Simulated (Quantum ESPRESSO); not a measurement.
**Au (Gold): phonons and their coupling to the electrons**

How strong is the electron-phonon coupling in Au (Gold)?

Calculated with Quantum ESPRESSO 7.5; DFT LDA, scalar-relativistic, plane waves, GBRV ultrasoft pseudopotentials.

The database entry behind the starting cell differs from later determinations by our own check (0.1 to 0.3 % short, probably kX units), so it need not match the best structure at ambient conditions.

## (1) The structure

The structure is cubic, space group Fm-3m (No. 225). Conventional cell: a = 4.070 Å, b = 4.070 Å, c = 4.070 Å, α = 90.00°, β = 90.00°, γ = 90.00°. Nearest to Au lie 12 Au at 2.88 Å.

## (2) A probe with smearing

Before anything dear is run, a loose run with smearing shows whether this is a metal and how far the cell is from rest.

probe.in

```
&control
   calculation = 'scf'
   prefix = 'x'
   outdir = './tmp'
   pseudo_dir = './pseudo'
   tprnfor = .true.
   tstress = .true.
   verbosity = 'high'
/
&system
   ibrav = 0
   nat = 1
   ntyp = 1
   ecutwfc = 40.0
   ecutrho = 240.0
   occupations = 'smearing'
   smearing = 'gaussian'
   degauss = 0.01
/
&electrons
   conv_thr = 1.0d-07
   mixing_beta = 0.7
   electron_maxstep = 100
/
ATOMIC_SPECIES
 Au    196.9666  Au.upf
CELL_PARAMETERS angstrom
     0.000000000    2.035000000    2.035000000
     2.035000000    0.000000000    2.035000000
     2.035000000    2.035000000    0.000000000
ATOMIC_POSITIONS crystal
 Au     0.000000000   0.000000000   0.000000000
K_POINTS automatic
 8 8 8 0 0 0
```

Started as:

```bash
> OMP_NUM_THREADS=1 mpirun -n 4 pw.x -nk 4 -in probe.in > probe.out
```

The program printed:

```text
[banners, grids, parts of the stress and lines that vanish by symmetry left out]
Program PWSCF v.7.5
     Message from routine setup:
     using ibrav=0 with symmetry is DISCOURAGED, use correct ibrav instead
[...]
kinetic-energy cutoff     =      40.0000  Ry
     charge density cutoff     =     240.0000  Ry
     scf convergence threshold =      1.0E-07
[...]
Exchange-correlation= SLA  PZ   NOGX NOGC
                           (   1   1   0   0   0   0   0)
[...]
48 Sym. Ops., with inversion, found
[...]
(     0          1          0      )
                  (     0          0          1      )
[...]
( -0.0000000  1.0000000  0.0000000 )
                  ( -0.0000000  0.0000000  1.0000000 )
[...]
(     1          0         -1      )
                  (     0          0         -1      )
[...]
(  1.0000000 -0.0000000 -0.0000000 )
                  (  0.0000000 -1.0000000 -0.0000000 )
[...]
(    -1          1          0      )
                  (     0          1         -1      )
[...]
( -1.0000000  0.0000000 -0.0000000 )
                  ( -0.0000000  1.0000000 -0.0000000 )
[...]
number of k points=    29  Gaussian smearing, width (Ry)=  0.0100
[...]
End of self-consistent calculation
[...]
the Fermi energy is    15.4486 ev
!    total energy              =    -114.91420712 Ry
[...]
convergence has been achieved in   6 iterations
[...]
atom    1 type  1   force =     0.00000000    0.00000000    0.00000000
[...]
Total force =     0.000000     Total SCF correction =     0.000000
[...]
total   stress  (Ry/bohr**3)                   (kbar)     P=      -24.22
[...]
XML data file, charge density, pseudopotentials, collected wavefunctions

   JOB DONE.
```

Wall time 1.7 s (4 MPI ranks of Arm Neoverse V1, shared host); 6.7 s of CPU time.

Numbers from this step:

```
volume per atom   : 16.85 Å³
pressure          : -2.422 GPa
gap on the k-mesh : 0 eV
```

No gap opens on this mesh, so smearing is kept; the start stands at -2.4 GPa.

## (3) Relaxing the cell and atoms

The relaxation runs at a cutoff a fifth above that of the response, since stress converges more slowly with the basis than frequencies do. Forces and stress are brought to rest with tight thresholds.

relax.in

```
&control
   calculation = 'vc-relax'
   prefix = 'x'
   outdir = './tmp'
   pseudo_dir = './pseudo'
   tprnfor = .true.
   tstress = .true.
   forc_conv_thr = 2.0d-05
   etot_conv_thr = 1.0d-07
   nstep = 40
/
&system
   ibrav = 0
   nat = 1
   ntyp = 1
   ecutwfc = 48
   ecutrho = 288.0
   occupations = 'smearing'
   smearing = 'mv'
   degauss = 0.02
/
&electrons
   conv_thr = 1.0d-11
   mixing_beta = 0.7
   electron_maxstep = 100
/
&ions
/
&cell
   press_conv_thr = 0.2
/
ATOMIC_SPECIES
 Au    196.9666  Au.upf
CELL_PARAMETERS angstrom
     0.000000000    2.035000000    2.035000000
     2.035000000    0.000000000    2.035000000
     2.035000000    2.035000000    0.000000000
ATOMIC_POSITIONS crystal
 Au     0.000000000   0.000000000   0.000000000
K_POINTS automatic
 16 16 16 0 0 0
```

Started as:

```bash
> OMP_NUM_THREADS=1 mpirun -n 4 pw.x -nk 4 -in relax.in > relax.out
```

The program printed:

```text
[banners, grids, parts of the stress and lines that vanish by symmetry left out]
[banner, memory and clock lines left out]
Program PWSCF v.7.5

[...]
kinetic-energy cutoff     =      48.0000  Ry
     charge density cutoff     =     288.0000  Ry
     scf convergence threshold =      1.0E-11
[...]
energy convergence thresh.=      1.0E-07
     force convergence thresh. =      2.0E-05
     press convergence thresh. =      2.0E-01
     Exchange-correlation= SLA  PZ   NOGX NOGC
                           (   1   1   0   0   0   0   0)
[...]
48 Sym. Ops., with inversion, found
[...]
number of k points=   145  Marzari-Vanderbilt smearing, width (Ry)=  0.0200
[...]
c_bands:  1 eigenvalues not converged
[...]
End of self-consistent calculation
[...]
the Fermi energy is    15.4548 ev
!    total energy              =    -114.91707114 Ry
[...]
convergence has been achieved in   9 iterations
[...]
atom    1 type  1   force =     0.00000000    0.00000000    0.00000000
     Total force =     0.000000     Total SCF correction =     0.000000
[...]
total   stress  (Ry/bohr**3)                   (kbar)     P=      -35.17
[...]
number of bfgs steps    =   0
[...]
CELL_PARAMETERS (angstrom)
[...]
ATOMIC_POSITIONS (crystal)
Au               0.0000000000        0.0000000000        0.0000000000
[...]
New effective cutoffs (rho, wfc):  289.08   48.58
[...]
End of self-consistent calculation
[...]
the Fermi energy is    15.8879 ev
!    total energy              =    -114.91732644 Ry
[...]
convergence has been achieved in   6 iterations
[...]
atom    1 type  1   force =     0.00000000    0.00000000    0.00000000
     Total force =     0.000000     Total SCF correction =     0.000000
[...]
total   stress  (Ry/bohr**3)                   (kbar)     P=       -1.40
[...]
number of bfgs steps    =   1
[...]
CELL_PARAMETERS (angstrom)
[...]
ATOMIC_POSITIONS (crystal)
Au               0.0000000000        0.0000000000        0.0000000000
[...]
New effective cutoffs (rho, wfc):  289.23   48.60
[...]
End of self-consistent calculation
[...]
the Fermi energy is    15.9059 ev
!    total energy              =    -114.91732682 Ry
[...]
convergence has been achieved in   5 iterations
[...]
atom    1 type  1   force =     0.00000000    0.00000000    0.00000000
     Total force =     0.000000     Total SCF correction =     0.000000
[...]
total   stress  (Ry/bohr**3)                   (kbar)     P=        0.05
[...]
number of bfgs steps    =   2
[...]
small trust_radius: resetting bfgs history
[...]
CELL_PARAMETERS (angstrom)
[...]
ATOMIC_POSITIONS (crystal)
Au               0.0000000000        0.0000000000        0.0000000000
[...]
New effective cutoffs (rho, wfc):  289.22   48.60
[...]
End of self-consistent calculation
[...]
the Fermi energy is    15.9052 ev
!    total energy              =    -114.91732682 Ry
[...]
convergence has been achieved in   3 iterations
[...]
atom    1 type  1   force =     0.00000000    0.00000000    0.00000000
     Total force =     0.000000     Total SCF correction =     0.000000
[...]
total   stress  (Ry/bohr**3)                   (kbar)     P=        0.00
[...]
bfgs converged in   4 scf cycles and   3 bfgs steps
[...]
End of BFGS Geometry Optimization
     Final enthalpy           =    -114.9173268182 Ry
     File ./tmp/x.bfgs deleted, as requested
[...]
CELL_PARAMETERS (angstrom)
[...]
ATOMIC_POSITIONS (crystal)
Au               0.0000000000        0.0000000000        0.0000000000
[...]
Final scf calculation at the relaxed structure.
[...]
kinetic-energy cutoff     =      48.0000  Ry
     charge density cutoff     =     288.0000  Ry
     scf convergence threshold =      1.0E-13
[...]
press convergence thresh. =      2.0E-01
     Exchange-correlation= SLA  PZ   NOGX NOGC
                           (   1   1   0   0   0   0   0)
[...]
48 Sym. Ops., with inversion, found
[...]
number of k points=   145  Marzari-Vanderbilt smearing, width (Ry)=  0.0200
[...]
c_bands:  2 eigenvalues not converged
     c_bands:  3 eigenvalues not converged
     c_bands:  2 eigenvalues not converged
[...]
c_bands:  1 eigenvalues not converged
[...]
c_bands:  1 eigenvalues not converged
[...]
End of self-consistent calculation
[...]
the Fermi energy is    15.9053 ev
!    total energy              =    -114.91731610 Ry
[...]
convergence has been achieved in  10 iterations
[...]
atom    1 type  1   force =     0.00000000    0.00000000    0.00000000
     Total force =     0.000000     Total SCF correction =     0.000000
[...]
total   stress  (Ry/bohr**3)                   (kbar)     P=       -0.08
[...]
XML data file, charge density, pseudopotentials, collected wavefunctions
```

Wall time 19 s (4 MPI ranks).

Step by step:

```csv
step,energy less that of the first step (eV),largest force (eV/Å),pressure (GPa),volume (Å³)
1,0.0000,0.0000,-3.52,16.85
2,-0.0035,0.0000,-0.14,16.55
3,-0.0035,0.0000,0.01,16.54
4,-0.0035,0.0000,0.00,16.54
5,-0.0033,0.0000,-0.01,16.54
```

```csv
"conventional cell, symmetrised",before,after,change
a (Å),4.070,4.045,-0.6 %
b (Å),4.070,4.045,-0.6 %
c (Å),4.070,4.045,-0.6 %
volume (Å³/atom),16.85,16.54,-1.9 %
```

Final coordinates:

```xyz
1
Lattice="0.0000 2.0224 2.0224 2.0224 0.0000 2.0224 2.0224 2.0224 0.0000" Properties=species:S:1:pos:R:3 pbc="T T T"
Au    0.0000    0.0000    0.0000
```

The last row of the table of steps is pw.x's closing run on a basis chosen anew for the final cell, so its energy can jump.

Numbers from this step:

* volume per atom: 16.54 Å³
* pressure: -0.008 GPa

The volume changes by -1.9 % from the cell with which this run began.

## (4) Self-consistent run for the response

The response is built on this ground state, so it is converged far tighter than an energy would need. Smearing stays on, as the first look found no gap above 0.3 eV.

scf.in

```
&control
   calculation = 'scf'
   prefix = 'x'
   outdir = './tmp'
   pseudo_dir = './pseudo'
   tprnfor = .true.
   tstress = .true.
/
&system
   ibrav = 0
   nat = 1
   ntyp = 1
   ecutwfc = 40.0
   ecutrho = 240.0
   occupations = 'smearing'
   smearing = 'mv'
   degauss = 0.02
/
&electrons
   conv_thr = 1.0d-12
   mixing_beta = 0.7
   electron_maxstep = 100
/
ATOMIC_SPECIES
 Au    196.9666  Au.upf
CELL_PARAMETERS angstrom
     0.000000000    2.022358061    2.022358061
     2.022358061    0.000000000    2.022358061
     2.022358061    2.022358061    0.000000000
ATOMIC_POSITIONS crystal
 Au     0.000000000   0.000000000   0.000000000
K_POINTS automatic
 16 16 16 0 0 0
```

Started as:

```bash
> OMP_NUM_THREADS=1 mpirun -n 4 pw.x -nk 4 -in scf.in > scf.out
```

The program printed:

```text
[banners, grids, parts of the stress and lines that vanish by symmetry left out]
[banner, memory and clock lines left out]
Program PWSCF v.7.5

[...]
kinetic-energy cutoff     =      40.0000  Ry
     charge density cutoff     =     240.0000  Ry
     scf convergence threshold =      1.0E-12
[...]
Exchange-correlation= SLA  PZ   NOGX NOGC
                           (   1   1   0   0   0   0   0)
[...]
48 Sym. Ops., with inversion, found
[...]
number of k points=   145  Marzari-Vanderbilt smearing, width (Ry)=  0.0200
[...]
c_bands:  1 eigenvalues not converged
[...]
c_bands:  1 eigenvalues not converged
[...]
c_bands:  1 eigenvalues not converged
[...]
End of self-consistent calculation
[...]
the Fermi energy is    15.9053 ev
!    total energy              =    -114.91714955 Ry
[...]
convergence has been achieved in   9 iterations
[...]
atom    1 type  1   force =     0.00000000    0.00000000    0.00000000
     Total force =     0.000000     Total SCF correction =     0.000000
[...]
total   stress  (Ry/bohr**3)                   (kbar)     P=        0.45
[...]
XML data file, charge density, pseudopotentials, collected wavefunctions
```

Wall time 5.2 s (4 MPI ranks).

This step gave:

- pressure: 0.04500 GPa

The cell stands at 0.045 GPa, close enough for phonons.

## (5) Levels on a dense mesh

The coupling is a sum over pairs of states at the Fermi level and needs a much denser mesh than the density does.

scf_fit.in, as its differences from scf.in of step 4:

```diff
@@ -17,5 +17,6 @@
    degauss = 0.02
+   la2F = .true.
 /
 &electrons
-   conv_thr = 1.0d-12
+   conv_thr = 1.0d-10
    mixing_beta = 0.7
@@ -32,2 +33,2 @@
 K_POINTS automatic
- 16 16 16 0 0 0
+ 32 32 32 0 0 0
```

Started as:

```bash
> OMP_NUM_THREADS=1 mpirun -n 4 pw.x -nk 4 -in scf_fit.in > scf_fit.out
```

The program printed:

```text
[banners, grids, parts of the stress and lines that vanish by symmetry left out]
[banner, memory and clock lines left out]
Program PWSCF v.7.5

[...]
kinetic-energy cutoff     =      40.0000  Ry
     charge density cutoff     =     240.0000  Ry
     scf convergence threshold =      1.0E-10
[...]
Exchange-correlation= SLA  PZ   NOGX NOGC
                           (   1   1   0   0   0   0   0)
[...]
48 Sym. Ops., with inversion, found
[...]
number of k points=   897  Marzari-Vanderbilt smearing, width (Ry)=  0.0200
[...]
c_bands:  1 eigenvalues not converged
     c_bands:  1 eigenvalues not converged
     c_bands:  1 eigenvalues not converged
[...]
c_bands:  1 eigenvalues not converged
[...]
c_bands:  1 eigenvalues not converged
[...]
End of self-consistent calculation
[...]
the Fermi energy is    15.9363 ev
!    total energy              =    -114.91723046 Ry
[...]
convergence has been achieved in   8 iterations
[...]
atom    1 type  1   force =     0.00000000    0.00000000    0.00000000
     Total force =     0.000000     Total SCF correction =     0.000000
[...]
total   stress  (Ry/bohr**3)                   (kbar)     P=        0.27
[...]
XML data file, charge density, pseudopotentials, collected wavefunctions
```

The job ended after 24 s (4 MPI ranks; 95 s of CPU time).

Numbers from this step:

| Item | Value |
| --- | --- |
| pressure | 0.02700 GPa |

## (6) Ground state

The run on the dense mesh left its levels for the electron-phonon sums; ph.x needs the ground state on the coarse mesh, so pw.x runs once more in the same folder.

scf.in is that of step 4.

Started as:

```bash
> OMP_NUM_THREADS=1 mpirun -n 4 pw.x -nk 4 -in scf.in > scf.out
```

The program printed:

```text
[banners, grids, parts of the stress and lines that vanish by symmetry left out]
[banner, memory and clock lines left out]
Program PWSCF v.7.5

[...]
kinetic-energy cutoff     =      40.0000  Ry
     charge density cutoff     =     240.0000  Ry
     scf convergence threshold =      1.0E-12
[...]
Exchange-correlation= SLA  PZ   NOGX NOGC
                           (   1   1   0   0   0   0   0)
[...]
48 Sym. Ops., with inversion, found
[...]
number of k points=   145  Marzari-Vanderbilt smearing, width (Ry)=  0.0200
[...]
c_bands:  1 eigenvalues not converged
[...]
c_bands:  1 eigenvalues not converged
[...]
c_bands:  1 eigenvalues not converged
[...]
End of self-consistent calculation
[...]
the Fermi energy is    15.9053 ev
!    total energy              =    -114.91714955 Ry
[...]
convergence has been achieved in   9 iterations
[...]
atom    1 type  1   force =     0.00000000    0.00000000    0.00000000
     Total force =     0.000000     Total SCF correction =     0.000000
[...]
total   stress  (Ry/bohr**3)                   (kbar)     P=        0.45
[...]
XML data file, charge density, pseudopotentials, collected wavefunctions
```

It took 5.2 s on 4 MPI ranks; 20 s of CPU time.

Read from the output:

```yaml
pressure: 0.04500 GPa
```

(Continued in part 2 of 3.)

[Host names and launcher messages were left out of these logs when they were recorded.]

[Logs are printed without paths, hosts, clocks, repeated set-up lines and the standing remarks that a program may print on its own settings, such as how far it seeks lower states.]

[Hosts, paths, dates, database ids (printed as entryN), source tags and the programs' standing remarks are cut or masked in the printed files.]
